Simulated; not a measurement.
# Ir(100) / 4 layers LiF / Ir(100): current against voltage, part 2 of 2

Aim: the current through Ir(100) / 4 layers LiF / Ir(100) against voltage, with the density solved under bias.

unnamed code; plane-wave DFT, PBE+D3(BJ), PAW files; relaxation of a short slab with its lowest layers held; PAW set soft_1 (the session's first sound run).

So far. Step 2 (Relaxing the junction's middle): The largest force component on a free atom ends at 0.017 eV/Å, under the tolerance of 0.03, after 8 steps.

## 3. The bias sweep

Bulk layers are now laid under and over the relaxed middle, so that the leads repeat exactly. The density is solved on a 7×7 mesh with one point along the slab's normal, since vacuum closes the cell; the transmission takes a finer 20×20 mesh, because tunnelling weighs small parts of the zone. The current is taken at 300 K, and the energy step of 0.036 eV resolves that Fermi function; the density is filled with the wider smearing of 0.1 eV, which the coarser mesh needs. The outer part of each lead acts as a reservoir.

This step: plane-wave DFT, PBE, PAW files; density and current solved under bias between two reservoirs (Landauer), middle relaxed in a short slab, bulk layers laid on; PAW set soft_1.

System of this step: Ir(100) / 4 layers LiF / Ir(100). The cell holds 33 atoms: 25 Ir, 4 F and 4 Li. Its edges and angles: a = 2.715 Å, b = 2.715 Å, c = 69.643 Å, α = 90.0°, β = 90.0°, γ = 90.0°. It derives from LiF and Ir. Regions: left lead, 13 atoms (13 Ir); barrier, 8 atoms (4 F and 4 Li); right lead, 12 atoms (12 Ir). Vacuum lies along c.

Contents of input.yaml:

```yaml
crystal:
  lattice:
    - [2.7148657757, 0.0, 0.0]
    - [0.0, 2.7148657757, 0.0]
    - [0.0, 0.0, 69.6430976787]
  atoms:
    - { symbol: Ir, position: [0.0, 0.0, 0.1005124734] }
    - { symbol: Ir, position: [0.5, 0.5, 0.1280773012] }
    - { symbol: Ir, position: [0.0, 0.0, 0.1556421291] }
    - { symbol: Ir, position: [0.5, 0.5, 0.183206957] }
    - { symbol: Ir, position: [0.0, 0.0, 0.2107717848] }
    - { symbol: Ir, position: [0.5, 0.5, 0.2383366127] }
    - { symbol: Ir, position: [0.0, 0.0, 0.2659014406] }
    - { symbol: Ir, position: [0.5, 0.5, 0.2934662685] }
    - { symbol: Ir, position: [0.0, 0.0, 0.3210310963] }
    - { symbol: Ir, position: [0.5, 0.5, 0.3485959242] }
    - { symbol: Ir, position: [0.0, 0.0, 0.3761607521] }
    - { symbol: Ir, position: [0.5, 0.5, 0.4039693855] }
    - { symbol: Ir, position: [0.0, 0.0, 0.4304995668] }
    - { symbol: F, position: [0.0, 0.0, 0.469453027] }
    - { symbol: Li, position: [0.5, 0.5, 0.4689274819] }
    - { symbol: F, position: [0.5, 0.5, 0.499026468] }
    - { symbol: Li, position: [0.0, 0.0, 0.499099558] }
    - { symbol: F, position: [0.0, 0.0, 0.5286885483] }
    - { symbol: Li, position: [0.5, 0.5, 0.528526031] }
    - { symbol: F, position: [0.5, 0.5, 0.5582090335] }
    - { symbol: Li, position: [0.0, 0.0, 0.5586660708] }
    - { symbol: Ir, position: [0.5, 0.5, 0.5973704421] }
    - { symbol: Ir, position: [0.0, 0.0, 0.6238392479] }
    - { symbol: Ir, position: [0.5, 0.5, 0.6514040758] }
    - { symbol: Ir, position: [0.0, 0.0, 0.6789689037] }
    - { symbol: Ir, position: [0.5, 0.5, 0.7065337315] }
    - { symbol: Ir, position: [0.0, 0.0, 0.7340985594] }
    - { symbol: Ir, position: [0.5, 0.5, 0.7616633873] }
    - { symbol: Ir, position: [0.0, 0.0, 0.7892282152] }
    - { symbol: Ir, position: [0.5, 0.5, 0.816793043] }
    - { symbol: Ir, position: [0.0, 0.0, 0.8443578709] }
    - { symbol: Ir, position: [0.5, 0.5, 0.8719226988] }
    - { symbol: Ir, position: [0.0, 0.0, 0.8994875266] }
kpoints:
  mp_grid: { grid: [7, 7, 1] }
hamiltonian:
  xc: pbe
  pseudopotentials: { kind: paw, paw: { folder: soft_1 } }
scf:
  occupations: { method: fermi_dirac, width: 0.1 }
  max_iter: 80
output:
  current_voltage:
    leads: [[4, 6], [27, 29]]
    bias: [0.25, 0.5, 1.0]
    kmesh: [20, 20]
    de: 0.036
    electrode_ends: [12, 21]
  write_potential: true
  write_density: true
  volumetric_format: npy
  elf: true
```

Run with:

```
> dft run input.yaml --threads 4 --pin off --max-ram 15360MiB --backend cpu --events-out ev --progress --plain --runs-dir out
```

Numbers of over 12 decimals in the logs are rounded to 6 here.

Output:

```text
[...]
Crystal: 33 atoms, lattice volume = 513.304 Å³
Basis set: ecut = 420 eV, 10229 PW (Γ)
Bands: 279, of which v1, the nominal top of the filled ones, is band 233 counted from 1 (232 counted from 0)
Symmetry: 8 space group operations
[...]
k-points: 10 of 49
[...]
SCF iter   1: F=—  HF=-302486.341462 eV  |F-HF|=—  |Δ(HF+E_count)|=         —  Δρ=6.08e-2  dr2=1.09e2  ethr=3.10e-3  ⟨swp⟩=7.1  Hψ=10853  notcnv=0  defer=34
[...]
SCF iter  12: F=-302480.645473 eV  HF=-302480.645473 eV  |F-HF|=1.59e-8  |Δ(HF+E_count)|=   1.15e-7  Δρ=2.34e-6  dr2=4.08e-8  ethr=2.15e-11  ⟨swp⟩=13.2  Hψ=13345  notcnv=0
SCF 1 converged in 12 iterations: F = -302480.645473 eV  dr2 = 4.08e-8
[...]
bias +0 V, iteration  1: dr2 1.25e-1 eV, mean Fermi level 17.3182 eV
bias +0 V, iteration  2: dr2 4.75e-3 eV, mean Fermi level 17.3218 eV
bias +0 V, iteration  3: dr2 4.32e-4 eV, mean Fermi level 17.3195 eV
bias +0 V, iteration  4: dr2 3.31e-5 eV, mean Fermi level 17.3199 eV
bias +0 V, iteration  5: dr2 4.01e-6 eV, mean Fermi level 17.3201 eV
bias +0 V, iteration  6: dr2 1.97e-7 eV, mean Fermi level 17.3202 eV
bias +0 V, iteration  7: dr2 1.73e-8 eV, mean Fermi level 17.3202 eV
bias +0.25 V, iteration  1: dr2 1.90e2 eV, mean Fermi level 17.3154 eV
bias +0.25 V, iteration  2: dr2 3.88e1 eV, mean Fermi level 17.3181 eV
bias +0.25 V, iteration  3: dr2 2.99e-1 eV, mean Fermi level 17.3167 eV
bias +0.25 V, iteration  4: dr2 3.22e-3 eV, mean Fermi level 17.3168 eV
bias +0.25 V, iteration  5: dr2 1.05e-4 eV, mean Fermi level 17.3168 eV
bias +0.25 V, iteration  6: dr2 2.47e-5 eV, mean Fermi level 17.3168 eV
bias +0.25 V, iteration  7: dr2 2.71e-6 eV, mean Fermi level 17.3168 eV
bias +0.25 V, iteration  8: dr2 2.84e-7 eV, mean Fermi level 17.3168 eV
bias +0.25 V, iteration  9: dr2 4.68e-8 eV, mean Fermi level 17.3168 eV
bias +0.5 V, iteration  1: dr2 1.41e-5 eV, mean Fermi level 17.3131 eV
bias +0.5 V, iteration  2: dr2 4.39e-6 eV, mean Fermi level 17.3134 eV
bias +0.5 V, iteration  3: dr2 2.81e-6 eV, mean Fermi level 17.3135 eV
bias +0.5 V, iteration  4: dr2 3.89e-7 eV, mean Fermi level 17.3136 eV
bias +0.5 V, iteration  5: dr2 5.37e-8 eV, mean Fermi level 17.3136 eV
bias +1 V, iteration  1: dr2 2.07e-4 eV, mean Fermi level 17.3066 eV
bias +1 V, iteration  2: dr2 2.02e-5 eV, mean Fermi level 17.3064 eV
bias +1 V, iteration  3: dr2 1.07e-5 eV, mean Fermi level 17.3062 eV
bias +1 V, iteration  4: dr2 3.53e-6 eV, mean Fermi level 17.3060 eV
bias +1 V, iteration  5: dr2 1.22e-6 eV, mean Fermi level 17.3059 eV
bias +1 V, iteration  6: dr2 1.17e-7 eV, mean Fermi level 17.3059 eV
bias +1 V, iteration  7: dr2 2.81e-8 eV, mean Fermi level 17.3059 eV
transmission: 370 of 3696 steps passed
transmission: 742 of 3696 steps passed
[...]
transmission: 3696 of 3696 steps passed
[...]
SCF converged after 12 iterations
Free energy (F): -302480.645473 eV
[...]
Internal energy: -302479.924290 eV  (E = F + TS)
E sigma→0 (E₀):  -302480.284882 eV
Entropy (-TS):   -0.721183 eV (-21.854 meV/atom)
Fermi energy:    17.320129 eV
[...]
--- Band table (eV; the first three rows and the last of 10) ---
  k-point 0: bands = [... 229 lower, 16.7302, 16.8013, 16.8246, 16.9450, 16.9450, 16.9727, 17.0169, 17.1005, ... 42 higher]
  k-point 1: bands = [... 229 lower, 16.3567, 16.4500, 16.4544, 16.5280, 16.6016, 16.6832, 16.7511, 16.8018, ... 42 higher]
  k-point 2: bands = [... 229 lower, 16.7024, 16.7536, 16.7662, 16.8263, 16.8837, 16.8857, 16.9058, 16.9350, ... 42 higher]
  k-point 9: bands = [... 229 lower, 18.3184, 18.3194, 18.3215, 18.3302, 18.3312, 18.3431, 18.3572, 18.3739, ... 42 higher]
--- Current–voltage curve ---
  leads      : [4, 6] from 7.00 to 26.20 and [27, 29] from 43.45 to 62.64 Å, reservoirs outside 19.22 and 50.43
  electrodes : end at 29.98 and 41.60 Å
  density    : 320 bands, filled at a thermal energy of 1.000e-1 eV; current at 300 K
  bias (V)   current (A)   every other point   every other energy   edges, levels   drop (V)   electrons moved   misfit (meV)   iterations
        +0      0.0000e0            0.0000e0             0.0000e0        0.0000e0     +0.000            0.00e0           28.9   7
     +0.25    2.6735e-10          3.1749e-10           2.6723e-10      8.5253e-12     +0.249           1.02e-3           28.6   9
      +0.5    5.1108e-10          5.3121e-10           5.1118e-10      1.8585e-11     +0.497           2.04e-3           28.8   5
        +1    7.6535e-10          7.3854e-10           7.6278e-10      3.4447e-10     +0.995           4.05e-3           29.3   7
  At 0 V the conductance is 2.5990e-9 S, 3.5263e10 S/m².
```

Elapsed: 22 min, on 4 threads of Arm Neoverse V2, shared host; peak memory 4.3 GiB; 62 min of CPU time.

Reading the cycles: dr2 is the Hartree energy of the density residual (eV), the measure of convergence; HF is the Harris–Foulkes estimate of the energy, which meets the free energy F at convergence.

This run has no spin polarisation although its electron count is odd.

Numbers from this step:

```yaml
free_energy: -302480.6455 eV
energy_at_zero_smearing: -302480.2849 eV
fermi_energy: 17.32 eV
conductance_at_0_v: 3.53e10 S/m²
conductance_at_0_v_per_cell: 3.35e-5 G₀
current_at_0p25_v: 2.67e-10 A
voltage_drop_at_0p25_v: 0.2487 V
current_at_0p5_v: 5.11e-10 A
voltage_drop_at_0p5_v: 0.4974 V
current_at_1_v: 7.65e-10 A
voltage_drop_at_1_v: 0.9950 V
cell_area: 7.370 Å²
i_v_at_the_lowest_positive_bias_per_cell: 1.38e-5 G₀
```

Cell area 7.370 Å². Current through one cell, I against bias:

```csv
bias (V),"current through one cell, I (nA)"
0.000,0
0.250,0.267
0.500,0.511
1.000,0.765
```

Curves for up to five of the biases; the window between the two Fermi levels is ±V/2. The transmission per spin, zone mean by energy, zero at the mean Fermi level; read off at these points:

```csv
energy (eV),0 V,0.25 V,0.5 V,1 V
-0.792,-,-,-,7.8e-6
-0.684,-,-,-,9.0e-6
-0.576,-,-,-,1.6e-5
-0.468,-,-,2.1e-5,9.4e-6
-0.324,-,2.4e-5,1.8e-5,1.5e-5
-0.216,8.2e-5,2.0e-5,1.5e-5,9.7e-6
-0.180,8.3e-5,1.8e-5,1.5e-5,1.2e-5
-0.108,2.0e-5,2.0e-5,1.6e-5,1.3e-5
0.000,1.5e-5,1.2e-5,1.5e-5,1.8e-5
0.108,1.3e-5,1.0e-5,1.4e-5,1.4e-5
0.216,1.2e-5,9.0e-6,7.1e-6,9.0e-6
0.324,-,7.1e-6,5.9e-6,6.9e-6
0.468,-,-,5.3e-6,4.9e-6
0.576,-,-,-,4.5e-6
0.684,-,-,-,4.4e-6
0.792,-,-,-,3.2e-6
```

Open channels of the leads at 0 V, zone mean against energy, zero at the Fermi level:

```csv
energy (eV),channels left,channels right
-0.288,1.91,1.91
-0.252,1.93,1.93
-0.216,1.93,1.91
-0.180,1.9,1.91
-0.144,1.83,1.81
-0.108,1.82,1.82
-0.072,1.82,1.82
-0.036,1.82,1.82
0.000,1.84,1.84
0.036,1.86,1.86
0.072,1.92,1.92
0.108,1.96,1.94
0.144,1.92,1.92
0.180,1.94,1.96
0.216,2.06,2.06
0.252,2.16,2.14
0.288,2.19,2.23
```

The Hartree potential energy less that at 0 V, planar mean by z:

```csv
z (Å),0.25 V (eV),0.5 V (eV),1 V (eV)
0.0,-0.00452,-0.0102,-0.0138
2.5,0.0544,0.108,0.219
5.0,0.110,0.220,0.441
7.5,0.121,0.243,0.485
10.0,0.122,0.243,0.486
12.5,0.122,0.243,0.486
15.0,0.122,0.243,0.485
17.5,0.121,0.243,0.484
20.0,0.122,0.243,0.486
22.5,0.122,0.243,0.486
25.0,0.122,0.243,0.486
27.5,0.122,0.244,0.486
30.0,0.122,0.244,0.486
32.5,0.0897,0.179,0.357
35.0,0.0218,0.0436,0.0853
37.5,-0.0524,-0.105,-0.211
40.0,-0.116,-0.232,-0.465
42.5,-0.129,-0.257,-0.515
45.0,-0.128,-0.257,-0.514
47.5,-0.128,-0.256,-0.513
50.0,-0.127,-0.254,-0.509
52.5,-0.127,-0.254,-0.509
55.0,-0.128,-0.256,-0.513
57.5,-0.128,-0.257,-0.514
60.0,-0.128,-0.256,-0.514
62.5,-0.128,-0.256,-0.513
65.0,-0.112,-0.226,-0.442
67.5,-0.0551,-0.112,-0.214
```

ELF in the ca plane at fractional y = 0.000, with atoms of Ir and F and Li within 0.2 Å of it. It is the smooth field of the valence electrons, not physical close to the nuclei.

Values in units of 1e-1, 5 rows by 16 columns, each cell a mean:
```
2.9 2.2 4.5 5.0 2.4 2.5 5.1 4.6 3.0 7.5 3.9 4.2 2.8 7.5 4.6 4.0
3.0 3.1 3.0 3.3 3.0 2.9 3.3 3.3 1.5 4.7 1.4 0.2 0.8 4.7 1.8 0.2
3.1 3.4 3.0 3.1 3.2 3.1 2.9 3.6 1.0 1.2 0.4 0.3 0.3 1.2 0.4 0.3
2.8 2.8 3.5 3.9 2.8 2.8 4.0 3.7 2.1 6.7 2.4 0.5 1.4 6.7 3.0 0.5
3.0 2.0 4.8 5.2 2.3 2.4 5.1 4.9 3.3 7.0 4.3 6.6 3.3 7.0 5.0 6.2
```
Columns run along c (16.0 Å, from fractional 0.33 to 0.56 of the cell), rows up along a (2.7 Å). Atoms in or near the plane, at fractional coordinates: Ir at (0.38, 0.00), Ir at (0.43, 0.00), F at (0.47, 0.00), Li at (0.50, 0.00), F at (0.53, 0.00), Li at (0.56, 0.00).

Valence density in the ca plane at fractional y = 0.000, with atoms of Ir and F and Li within 0.2 Å of it. It is the smooth field of the valence electrons, not physical close to the nuclei.

Ten even steps from '0' (0 e/Å³) to '9' (13 e/Å³), each cell a mean:
```
00000014652000001366300004620003200037300023
00000002320000000133100001100000000001000000
00000000000000000000000000000000000000000000
00000000000000000000000000000000000000000000
00000000000000000000000000000000000000000000
00000001210000000121000000000000000000000000
00000013541000000354200003410001100024200011
10000025762000001476300016930005400059400035
```
Columns run along c (16.0 Å, from fractional 0.33 to 0.56 of the cell), rows up along a (2.7 Å). Atoms in or near the plane, at fractional coordinates: Ir at (0.38, 0.00), Ir at (0.43, 0.00), F at (0.47, 0.00), Li at (0.50, 0.00), F at (0.53, 0.00), Li at (0.56, 0.00).

Electrostatic potential energy in the ca plane at fractional y = 0.000, with atoms of Ir and F and Li within 0.2 Å of it. With pseudopotentials it is smooth inside the atoms' cores, unlike the true potential.

Ten even steps from '0' (-53 eV) to '9' (21 eV), each cell a mean:
```
63479865689743699755799999998400048999972001
97799987899977899978999999999632379999985224
99999999999999999999999999999876789999998768
99999999999999999999999999999999999999999999
99999999999999999999999999999988899999998888
98999998999998999988999999999754589999986446
74589976799854799866899999998510158999973002
53369854589733599744799999998300048999961001
```
Columns run along c (16.0 Å, from fractional 0.46 to 0.69 of the cell; values clipped at the 3rd and 97th percentile), rows up along a (2.7 Å). Atoms in or near the plane, at fractional coordinates: F at (0.47, 0.00), Li at (0.50, 0.00), F at (0.53, 0.00), Li at (0.56, 0.00), Ir at (0.62, 0.00), Ir at (0.68, 0.00).

The biased cycles converged, and the potential of a lead differs from one period to the next by at most 29 meV, within some hundredths of an eV as wanted.

By hand: at 1 V the transmission averages 1.0e-5 per spin between −V/2 and V/2, so I ≈ G0 T V = 7.748×10⁻⁵ S × 1.0e-5 × 1 V = 8.0e-10 A, against 7.7e-10 A from the program's sum.

## 4. Differences of the sweep

This step: plane-wave DFT, PBE, PAW files; density and current solved under bias between two reservoirs (Landauer), differences of the sweep; PAW set soft_1.

The dI/dV by differences by bias:

```csv
bias (V),dI/dV by differences (G0 a cell)
0.125,1.4e-5
0.375,1.3e-5
0.750,6.6e-6
```

## 5. What came out

| Item | Value |
| --- | --- |
| conductance at 0 V | 3.5e10 S/m² |
| current density at 0.25 V | 3.63e9 A/m² |
| current density at 0.5 V | 6.93e9 A/m² |
| current density at 1 V | 1.04e10 A/m² |
| voltage drop at 1 V | 0.995 V |

**Reading.** The junction passes 1.0e10 A/m² at 1 V and has a conductance of 3.5e10 S/m² at 0 V. With 3.4e-5 G0 per surface cell the junction is in the tunnelling regime. 99.5 % of the bias falls between the cuts in the two leads at 1 V, the rest at the reservoirs. I/V changes by a factor of 0.72 from 0.25 to 1 V: the curve is sublinear. The conductance at 0 V is 2.4 times I/V at 0.25 V: the program adds narrow levels between its energy steps, which lift the value at 0 V over the thermal mean of the listed points, 1.6e-5, and weigh less under bias. The program's estimate of what unresolved edges and levels may hide is 0.45 times the current at worst; it passes a fifth at 1 V, so those currents, and ratios taken from them, are uncertain by as much. On every other k-point the current differs by up to 19 % (at 0.25 V), so the mesh isn't converged. A semilocal functional makes the barrier's gap too small, which is expected to leave the current too high. Spin-orbit coupling is left out, which matters for Ir. The LiF is strained by -4.6 % in plane.

[Logs are printed without paths, hosts, clocks, repeated set-up lines and the standing remarks that a program may print on its own settings, such as how far it seeks lower states.]

[Hosts, paths, dates, database ids (printed as entryN), source tags and the programs' standing remarks are cut or masked in the printed files.]
